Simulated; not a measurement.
# Scatterers in a linear Pb chain

Aim: how strongly do single defects scatter electrons in this chain?

Calculated with an electronic-structure code; DFT RPBE, plane waves, PAW; relaxation of a chain's period, in the first sound run; inputs show where later runs differ.

## Step 1: The structure

The cell holds 1 atom: 1 Pb. Cell: a = 7.500 Å, b = 7.500 Å, c = 2.716 Å, α = 90.0°, β = 90.0°, γ = 90.0°. Vacuum lies along a and b. The structure's axis is c.

Coordinates:

```cif
data_structure
_symmetry_space_group_name_H-M 'P 1'
_symmetry_Int_Tables_number 1
_cell_length_a 7.5000
_cell_length_b 7.5000
_cell_length_c 2.7156
_cell_angle_alpha 90.000
_cell_angle_beta 90.000
_cell_angle_gamma 90.000
_cell_volume 152.75
loop_
_atom_site_label
_atom_site_type_symbol
_atom_site_fract_x
_atom_site_fract_y
_atom_site_fract_z
_atom_site_occupancy
Pb1 Pb 0.50000 0.50000 0.00000 1
```

## Step 2: Relaxation of atoms and period

Band widths follow the bond lengths, so the chain is relaxed first. The atoms and the third cell vector are free; the box across stays fixed as vacuum. Moments are seeded so that a magnetic state can form if it lies lower. A Fermi-Dirac smearing is set since the result may be a metal. The pressure printed is a third of the stress's trace over the whole box, vacuum included; only the stress along the axis is relaxed.

input.yaml

```yaml
crystal:
  lattice:
    - [7.5, 0.0, 0.0]
    - [0.0, 7.5, 0.0]
    - [0.0, 0.0, 2.7156]
  atoms:
    - { symbol: Pb, position: [0.5, 0.5, 0.0], spin: 0.5 }
magnetization:
  spin_polarized: true
kpoints:
  mp_grid: { grid: [1, 1, 30] }
scf:
  occupations: { method: fermi_dirac, width: 0.05 }
hamiltonian:
  xc: rpbe
relax:
  cell: { fix: [a, b, alpha, beta, gamma] }
  max_steps: 60
```

Launch:

```sh
dft run input.yaml --threads 4 --pin off --max-ram 8192MiB --backend cpu --events-out ev --progress --plain --runs-dir out
```

Numbers of over 12 decimals in the logs are rounded to 6 here.

Output:

```text
Engine: dft, aarch64-unknown-linux-gnu
Pseudopotentials: kind: paw
Pseudopotential: Pb, paw, valence charge 14, recommended cutoff 420 eV (normal), Pb.paw
Functional definition: RPBE
  parameter kappa = 0.804
  parameter beta = 0.066725
  exchange = rpbe_x(kappa = kappa, mu = beta*pi^2/3)
  correlation = pbe_c(beta = beta)
Crystal: 1 atoms, lattice volume = 152.752 Å³
Basis set: ecut = 420 eV, 3033 PW (Γ), exchange–correlation on 108×108×40 points (8 copies of the dense FFT grid, shifted against one another)
Bands: 12, of which v1, the nominal top of the filled ones, is band 7 counted from 1 (6 counted from 0)
Symmetry: 16 space group operations
Space group: P4/mmm (ITA 123), of the structure as read, at distance tolerance 5.3e-5 Å
Magnetic group: BNS 123.339 (UNI 999), of the structure as read, at distance tolerance 5.3e-5 Å
k-points: 16 of 30
Non-local potential: Pb, projectors of the file, l = 0: 2, l = 1: 2, l = 2: 2, l = 3: 2
PAW form: soft (Blöchl's): semilocal exchange-correlation on the pseudo side does not see the compensation charge
PAW frozen core: Pb, regenerated for the run's functional, and the local potential with it (the file was generated under x = pbe(κ = 0.804, μ = 0.219515), c = pbe(β = 0.066725))
PAW one-centre angular grid: Pb, 590 points (default); XC on 64 Gauss nodes
Initial density: superposition of atomic densities (neutral atoms: chi_scale 0, normalization atom)
Starting moments: Σ|m| = 0.5 μB on 1 of 1 site
Initial wavefunctions: pseudopotential atomic-orbital guess
Functional: x = rpbe, c = pbe(β = 0.066725)
iter 1 solved again at ethr=9.53e-4 eV; its pass at ethr=3.10e-3 eV (dr2=1.33e-1 eV) is discarded
SCF iter   1: F=—  HF=-11920.427273 eV  |F-HF|=—  |Δ(HF+E_count)|=         —  Δρ=9.33e-3 (↑9.33e-3 ↓9.10e-3)  dr2=1.35e-1  dr2_m=1.03e-1  M=0.061 μB ∫|m|=0.061 μB  β_m=0.30  ethr=9.53e-4  ⟨swp⟩=1.2  Hψ=3369  notcnv=0
preconditioner: auto → LDOS  [metal: Δε(μ)=0.172 eV  Ē_g=7.110 eV  σ=0.050 eV  W_gap=0.49  n_scr=12 (ndim 8)  ℏωp=5.0 eV  f_vac=0.596  D(μ)=0.93/eV (n_scr^D=4)]
spin=Collinear: LDOS preconditioning applied to the charge; magnetization (m = ρ↑ − ρ↓) channel mixes plain (no charge-response kernel on spin).
SCF iter   2: F=—  HF=-11920.413407 eV  |F-HF|=—  |Δ(HF+E_count)|=   1.39e-2  Δρ=6.63e-3 (↑6.45e-3 ↓6.63e-3)  dr2=7.35e-2  dr2_m=5.17e-2  M=0.051 μB ∫|m|=0.051 μB  β_m=0.30  ethr=9.53e-4  ⟨swp⟩=2.3  Hψ=509  notcnv=0
preconditioner: auto → none  [insulator: Δε(μ)=0.197 eV  Ē_g=7.159 eV  σ=0.050 eV  W_gap=0.54  n_scr=12 (ndim 8)  ℏωp=5.0 eV  f_vac=0.600  D(μ)=0.94/eV (n_scr^D=4)  ε∞_Penn≈1.5]
SCF iter   3: F=—  HF=-11920.392259 eV  |F-HF|=—  |Δ(HF+E_count)|=   2.11e-2  Δρ=4.67e-3 (↑4.07e-3 ↓4.67e-3)  dr2=3.02e-3  dr2_m=2.59e-2  M=0.042 μB ∫|m|=0.042 μB  β_m=0.30  ethr=5.25e-4  ⟨swp⟩=2.8  Hψ=715  notcnv=0
SCF iter   4: F=—  HF=-11920.398454 eV  |F-HF|=—  |Δ(HF+E_count)|=   6.20e-3  Δρ=3.12e-3 (↑3.12e-3 ↓3.01e-3)  dr2=4.06e-4  dr2_m=1.30e-2  M=0.036 μB ∫|m|=0.036 μB  β_m=0.30  ethr=2.16e-5  ⟨swp⟩=3.0  Hψ=806  notcnv=0
SCF iter   5: F=—  HF=-11920.400740 eV  |F-HF|=—  |Δ(HF+E_count)|=   2.29e-3  Δρ=2.22e-3 (↑2.22e-3 ↓2.11e-3)  dr2=9.91e-5  dr2_m=6.54e-3  M=0.030 μB ∫|m|=0.030 μB  β_m=0.30  ethr=2.90e-6  ⟨swp⟩=2.1  Hψ=571  notcnv=0
SCF iter   6: F=—  HF=-11920.401821 eV  |F-HF|=—  |Δ(HF+E_count)|=   1.08e-3  Δρ=1.54e-3 (↑1.53e-3 ↓1.54e-3)  dr2=1.85e-6  dr2_m=3.29e-3  M=0.025 μB ∫|m|=0.025 μB  β_m=0.30  ethr=7.08e-7  ⟨swp⟩=2.0  Hψ=742  notcnv=0
SCF iter   7: F=—  HF=-11920.402319 eV  |F-HF|=—  |Δ(HF+E_count)|=   4.98e-4  Δρ=1.09e-3 (↑1.09e-3 ↓1.09e-3)  dr2=4.49e-7  dr2_m=1.66e-3  M=0.021 μB ∫|m|=0.021 μB  β_m=0.30  ethr=1.32e-8  ⟨swp⟩=2.8  Hψ=638  notcnv=0
Mixer restart at iter 7: flushing history
spin-set hold released at iteration 7 (site moments contracting): the magnetisation degrees of freedom join the quasi-Newton model from the next iteration; the mixer history was flushed
SCF iter   8: F=—  HF=-11920.402586 eV  |F-HF|=—  |Δ(HF+E_count)|=   2.67e-4  Δρ=7.77e-4 (↑7.75e-4 ↓7.77e-4)  dr2=2.07e-7  dr2_m=8.43e-4  M=0.018 μB ∫|m|=0.018 μB  β_m=0.65  ethr=3.21e-9  ⟨swp⟩=2.3  Hψ=640  notcnv=0
SCF iter   9: F=—  HF=-11920.402926 eV  |F-HF|=—  |Δ(HF+E_count)|=   3.40e-4  Δρ=4.47e-5 (↑4.43e-5 ↓4.47e-5)  dr2=1.54e-9  dr2_m=2.77e-6  M=0.007 μB ∫|m|=0.007 μB  β_m=0.82  ethr=1.48e-9  ⟨swp⟩=3.0  Hψ=700  notcnv=0
SCF iter  10: F=—  HF=-11920.402943 eV  |F-HF|=—  |Δ(HF+E_count)|=   1.73e-5  Δρ=2.56e-5 (↑2.56e-5 ↓2.56e-5)  dr2=7.45e-11  dr2_m=9.17e-7  M=0.004 μB ∫|m|=0.004 μB  β_m=0.91  ethr=1.10e-11  ⟨swp⟩=5.6  Hψ=1308  notcnv=0
SCF iter  11: F=—  HF=-11920.402951 eV  |F-HF|=—  |Δ(HF+E_count)|=   7.83e-6  Δρ=1.28e-6 (↑1.28e-6 ↓1.08e-6)  dr2=2.70e-10  dr2_m=1.88e-9  M=0.000 μB ∫|m|=0.000 μB  β_m=0.96  ethr=1.00e-12  ⟨swp⟩=5.7  Hψ=1406  notcnv=0
SCF iter  12: F=—  HF=-11920.402951 eV  |F-HF|=—  |Δ(HF+E_count)|=   1.24e-8  Δρ=2.78e-7 (↑1.70e-7 ↓2.78e-7)  dr2=1.49e-10  dr2_m=2.90e-11  M=0.000 μB ∫|m|=0.000 μB  β_m=0.88  ethr=1.00e-12  ⟨swp⟩=3.8  Hψ=1023  notcnv=0
SCF iter  13: F=-11920.402951 eV  HF=-11920.402951 eV  |F-HF|=5.46e-12  |Δ(HF+E_count)|=  1.20e-10  Δρ=7.70e-8 (↑7.70e-8 ↓5.80e-8)  dr2=1.87e-11  dr2_m=2.87e-12  M=0.000 μB ∫|m|=0.000 μB  ethr=1.00e-12  ⟨swp⟩=2.8  Hψ=777  notcnv=0
WARN: the starting moments were not kept: the SCF closed with an absolute magnetisation of 5.7e-6 μB, where they sum to 0.5 μB in size (1 site). That is at most 0.1 of that sum. Measured as dr2_m measures the in/out step, that magnetisation stands 1.9e-12 eV from none, at or under the dr2_threshold of 1.0e-7 eV: it is no larger than a step whose dr2_m would equal this threshold. The system may hold no moment; this SC [...]
SCF 1 converged in 13 iterations: F = -11920.402951 eV  dr2 = 1.87e-11
  greatest PAW one-centre occupation: 0.978 electrons in one spin orbital (limit 2), on the Pb atom at site 0 (counted from 0), in its partial waves of l = 2
relax step   1: F+E_penalty+E_count = -11920.40295115 eV  Δ(F+E_penalty+E_count) = +0.000e0 eV  max|allowed force component| = 0.000e0 eV/Å  Δτ_max = 0.0000 Å  P = +1.528 GPa  Ω = 152.752 Å³  fix = [a, b, alpha, beta, gamma]  reactions: a +0.302, b +0.302 GPa  (13 SCF iters, dr2 threshold 1.00e-7 eV, accepted)
Crystal: 1 atoms, lattice volume = 160.199 Å³
Basis set: ecut = 420 eV, 3145 PW (Γ), exchange–correlation on 108×108×40 points (8 copies of the dense FFT grid, shifted against one another)
Initial density: handed on by an earlier stage of this run
Starting moments: Σ|m| = 0.5 μB on 1 of 1 site; this step starts from the density that it was given
[...]
iter 6 did not close the SCF: its close was put off for a magnetic moment that had not settled (scf_convergence_deferred on its scf_iter line)
SCF iter   6: F=-11920.525399 eV  HF=-11920.525399 eV  |F-HF|=1.18e-8  |Δ(HF+E_count)|=   1.51e-7  Δρ=1.70e-6 (↑1.70e-6 ↓1.56e-6)  dr2=4.31e-10  dr2_m=3.92e-9  M=-0.000 μB ∫|m|=0.000 μB  β_m=0.91  ethr=2.51e-11  ⟨swp⟩=1.8  Hψ=1216  notcnv=0
iter 7 did not close the SCF: its close was put off for a magnetic moment that had not settled (scf_convergence_deferred on its scf_iter line)
SCF iter   7: F=-11920.525399 eV  HF=-11920.525399 eV  |F-HF|=4.35e-10  |Δ(HF+E_count)|=   2.69e-8  Δρ=2.73e-7 (↑2.73e-7 ↓2.46e-7)  dr2=3.36e-11  dr2_m=9.48e-11  M=-0.000 μB ∫|m|=0.000 μB  β_m=0.96  ethr=3.08e-12  ⟨swp⟩=1.0  Hψ=1305  notcnv=0
SCF iter   8: F=-11920.525399 eV  HF=-11920.525399 eV  |F-HF|=1.46e-11  |Δ(HF+E_count)|=  8.69e-10  Δρ=4.35e-8 (↑3.77e-8 ↓4.35e-8)  dr2=2.36e-13  dr2_m=2.42e-12  M=-0.000 μB ∫|m|=0.000 μB  ethr=1.00e-12  ⟨swp⟩=1.0  Hψ=1130  notcnv=0
the starting moments were not kept: the SCF closed with an absolute magnetisation of 5.3e-6 μB, where they sum to 0.5 μB in size (1 site). That is at most 0.1 of that sum. Measured as dr2_m measures the in/out step, that magnetisation stands 1.6e-12 eV from none, at or under the dr2_threshold of 1.0e-7 eV: it is no larger than a step whose dr2_m would equal this threshold.
SCF 3 converged in 8 iterations: F = -11920.525399 eV  dr2 = 2.36e-13
relax step   3: F+E_penalty+E_count = -11920.52539875 eV  Δ(F+E_penalty+E_count) = -1.669e-2 eV  max|allowed force component| = 0.000e0 eV/Å  Δτ_max = 0.0000 Å  P = +0.410 GPa  Ω = 163.209 Å³  energy of the carried Pulay correction = -3.121e-4 eV  fix = [a, b, alpha, beta, gamma]  reactions: a +0.292, b +0.292 GPa  (8 SCF iters, dr2 threshold 1.00e-7 eV, accepted)
[...]
relax step   4: F+E_penalty+E_count = -11920.53170467 eV  Δ(F+E_penalty+E_count) = -6.306e-3 eV  max|allowed force component| = 0.000e0 eV/Å  Δτ_max = 0.0000 Å  P = +0.133 GPa  Ω = 167.094 Å³  energy of the carried Pulay correction = -4.212e-4 eV  fix = [a, b, alpha, beta, gamma]  reactions: a +0.286, b +0.286 GPa  (8 SCF iters, dr2 threshold 1.00e-7 eV, accepted)
[...]
relax step   5: F+E_penalty+E_count = -11920.53210430 eV  Δ(F+E_penalty+E_count) = -3.996e-4 eV  max|allowed force component| = 0.000e0 eV/Å  Δτ_max = 0.0000 Å  P = +0.200 GPa  Ω = 166.272 Å³  energy of the carried Pulay correction = -3.984e-4 eV  fix = [a, b, alpha, beta, gamma]  reactions: a +0.287, b +0.287 GPa  (7 SCF iters, dr2 threshold 7.49e-8 eV, accepted)
Initial wavefunctions: pseudopotential atomic-orbital guess (no wavefunctions were taken with the density)
iter 1 solved again at ethr=3.54e-7 eV; its pass at ethr=3.10e-3 eV (dr2=4.95e-5 eV) is discarded
SCF iter   1: F=—  HF=-11920.532439 eV  |F-HF|=—  |Δ(HF+E_count)|=         —  Δρ=1.98e-5 (↑1.98e-5 ↓1.98e-5)  dr2=4.42e-7  dr2_m=8.53e-12  M=0.000 μB ∫|m|=0.000 μB  β_m=0.30  ethr=3.54e-7  ⟨swp⟩=3.3  Hψ=3828  notcnv=0
preconditioner: auto → none  [insulator: Δε(μ)=0.236 eV  Ē_g=17.409 eV  σ=0.050 eV  W_gap=0.72  n_scr=12 (ndim 8)  ℏωp=10.8 eV  f_vac=0.620  D(μ)=1.27/eV (n_scr^D=4)  ε∞_Penn≈1.4]
SCF iter   2: F=—  HF=-11920.532436 eV  |F-HF|=—  |Δ(HF+E_count)|=   3.69e-6  Δρ=1.35e-5 (↑1.35e-5 ↓1.35e-5)  dr2=1.81e-7  dr2_m=6.41e-12  M=0.000 μB ∫|m|=0.000 μB  β_m=0.55  ethr=3.16e-9  ⟨swp⟩=2.5  Hψ=628  notcnv=0
SCF iter   3: F=—  HF=-11920.532424 eV  |F-HF|=—  |Δ(HF+E_count)|=   1.12e-5  Δρ=1.85e-6 (↑1.85e-6 ↓1.84e-6)  dr2=2.88e-9  dr2_m=2.14e-12  M=0.000 μB ∫|m|=0.000 μB  β_m=0.61  ethr=1.30e-9  ⟨swp⟩=2.0  Hψ=726  notcnv=0
SCF iter   4: F=—  HF=-11920.532425 eV  |F-HF|=—  |Δ(HF+E_count)|=   6.61e-7  Δρ=2.17e-7 (↑2.17e-7 ↓2.11e-7)  dr2=8.91e-11  dr2_m=9.10e-13  M=0.000 μB ∫|m|=0.000 μB  β_m=0.78  ethr=2.06e-11  ⟨swp⟩=2.0  Hψ=618  notcnv=0
SCF iter   5: F=—  HF=-11920.532434 eV  |F-HF|=—  |Δ(HF+E_count)|=   8.86e-6  Δρ=4.18e-8 (↑4.18e-8 ↓3.77e-8)  dr2=1.07e-11  dr2_m=2.53e-13  M=0.000 μB ∫|m|=0.000 μB  β_m=0.89  ethr=1.00e-12  ⟨swp⟩=8.9  Hψ=1942  notcnv=0
SCF iter   6: F=-11920.532434 eV  HF=-11920.532434 eV  |F-HF|=3.64e-12  |Δ(HF+E_count)|=   1.10e-9  Δρ=1.02e-8 (↑1.02e-8 ↓9.88e-9)  dr2=7.54e-13  dr2_m=8.87e-14  M=0.000 μB ∫|m|=0.000 μB  ethr=1.00e-12  ⟨swp⟩=5.8  Hψ=1334  notcnv=0
the starting moments were not kept: the SCF closed with an absolute magnetisation of 1.6e-6 μB, where they sum to 0.5 μB in size (1 site). That is at most 0.1 of that sum. Measured as dr2_m measures the in/out step, that magnetisation stands 1.4e-13 eV from none, at or under the dr2_threshold of 1.0e-11 eV: it is no larger than a step whose dr2_m would equal this threshold.
SCF 6 converged in 6 iterations: F = -11920.532434 eV  dr2 = 7.54e-13
relax step   6: F+E_penalty+E_count = -11920.53243392 eV  Δ(F+E_penalty+E_count) = -3.296e-4 eV  max|allowed force component| = 0.000e0 eV/Å  Δτ_max = 0.0000 Å  P = +0.200 GPa  Ω = 166.272 Å³  fix = [a, b, alpha, beta, gamma]  reactions: a +0.286, b +0.286 GPa  stress off target by 2.78e-2 GPa on what of the cell is left free  SCF on the basis re-selected at this cell (its energy is not comparable with the rows above)  (6 SCF iters)
basis re-selected at this cell: Δ(F+E_penalty+E_count) = -3.296e-4 eV, ΔP = +0.001 GPa vs the last step (what re-selecting the basis moved, of the pressure what is left beyond the Pulay correction that the steps carried, after the strain that the cell walked since its last selection, with what the two solves' SCF thresholds leave and, on support functions, any second-order correction that the steps lacked; it is no measure of the basis error at this ecutwfc). This SCF's stress stands 2.78e-2 GPa from its target on what of the cell is left free (relax.cell.stress_tol is 5.00e-2 GPa) and its largest allowed force component is 0.00e0 eV/Å (relax.f_tol is 1.00e-2 eV/Å): [rest of the remark cut]
SCF converged after 6 iterations
Magnetization: 0.0000 μB (7.0000 up, 7.0000 down)
Absolute magnetization: 0.0000 μB (∫|ρ↑−ρ↓|, with the PAW one-centre terms)
Spin contamination: 0.0000 ħ² per cell (⟨S²⟩ above its minimum at these occupations)
Per-site moments (μB) at R_I (Å): [(4.000570328542311e-7, 1.219329)]
Free energy (F): -11920.532434 eV
Harris-Foulkes:  -11920.532434 eV  (|F-HF|=3.64e-12)
Internal energy: -11920.521699 eV  (E = F + TS)
E sigma→0 (E₀):  -11920.527066 eV
Entropy (-TS):   -0.010735 eV (-10.735 meV/atom)
Fermi energy:    -1.183898 eV
--- Per-component energies (eV) ---
  E_band       = -202.995285
  E_kinetic    = 288.086165
  E_local      = -2513.336956  (includes V_loc(G=0)·N_el)
  E_nonlocal   = 349.227220
  E_hartree    = 1069.187409
  E_xc         = -219.586162
  E_vxc        = -129.907426  (∫ρ·V_xc dr)
  E_paw        = -10421.189456  (= ΣΔE_a)
  E_vpaw       = -335.439108  (= ΣTr[D̂ρ^β])
  E_aug_tail   = 0.000050  (compensation charges beyond the density's cutoff)
  E_ewald      = -472.988044
  E_core_change = 0.078076  (= ΣΔE_core)
  E_smearing   = -0.010735  (= −TS)
  E_closure    = 0.000000  (closes the sum)
  Σ components = -11920.532434   (vs F -11920.532434, Δ=0.00e0)
--- Forces (eV/Å), atoms counted from 1 ---
  atom   1  Pb    -0.00000000     0.00000000     0.00000000
  max |Σ_I F_I| component: 6.31e-30 eV/Å
--- Stress (GPa, compression-positive) ---
        0.286436       0.000000       0.000000
        0.000000       0.286436       0.000000
        0.000000       0.000000       0.027757
  P = ⅓ Tr σ = 0.2002 GPa (2.002 kbar)
--- Relaxed structure (5 steps of the walk, 5 accepted, 1 SCFs on fresh bases) ---
  F+E_penalty+E_count = -11920.53243392 eV   max|allowed force component| = 0.000e0 eV/Å   (the final SCF, on the basis selected at the relaxed cell)
  cell:  # Å, volume = 166.2721 Å³
    - [7.5, 0, 0]
    - [0, 7.5, 0]
    - [0, 0, 2.955949]
  atoms:
    - { symbol: Pb, position: [0.5, 0.5, 0.0] }
```

Run time: 7.8 s. Hardware: 4 threads of Arm Neoverse V2, shared host; peak memory 0.42 GiB.

Relaxation path:

```
step  energy less that of the first step (eV)  largest force component (eV/Å)  pressure (GPa)  volume (Å³)
   1                                   0.0000                          0.0000            1.53       152.75
   2                                  -0.1058                          0.0000            0.58       160.20
   3                                  -0.1224                          0.0000            0.41       163.21
   4                                  -0.1288                          0.0000            0.13       167.09
   5                                  -0.1292                          0.0000            0.20       166.27
  6*                                  -0.1295                          0.0000            0.20       166.27
```

Relaxation steps marked * repeat the geometry before them on a plane-wave basis chosen anew for their cell, so energy and pressure can jump there.

```
cell as run  before  after  change
      c (Å)   2.716  2.956  +8.9 %
```

The relaxed structure:

```xyz
1
Lattice="7.5000 0.0000 0.0000 0.0000 7.5000 0.0000 0.0000 0.0000 2.9559" Properties=species:S:1:pos:R:3
Pb    3.7500    3.7500    0.0000
```

This step gave:

```yaml
energy_at_zero_smearing: -11920.5271 eV
cell_length_along_the_wire: 2.956 Å
```

The cell's length comes to 2.956 Å with no moment.

[end of part 1 of 4]

[Logs are printed without paths, hosts, clocks, repeated set-up lines and the standing remarks that a program may print on its own settings, such as how far it seeks lower states.]

[Hosts, paths, dates, database ids (printed as entryN), source tags and the programs' standing remarks are cut or masked in the printed files.]
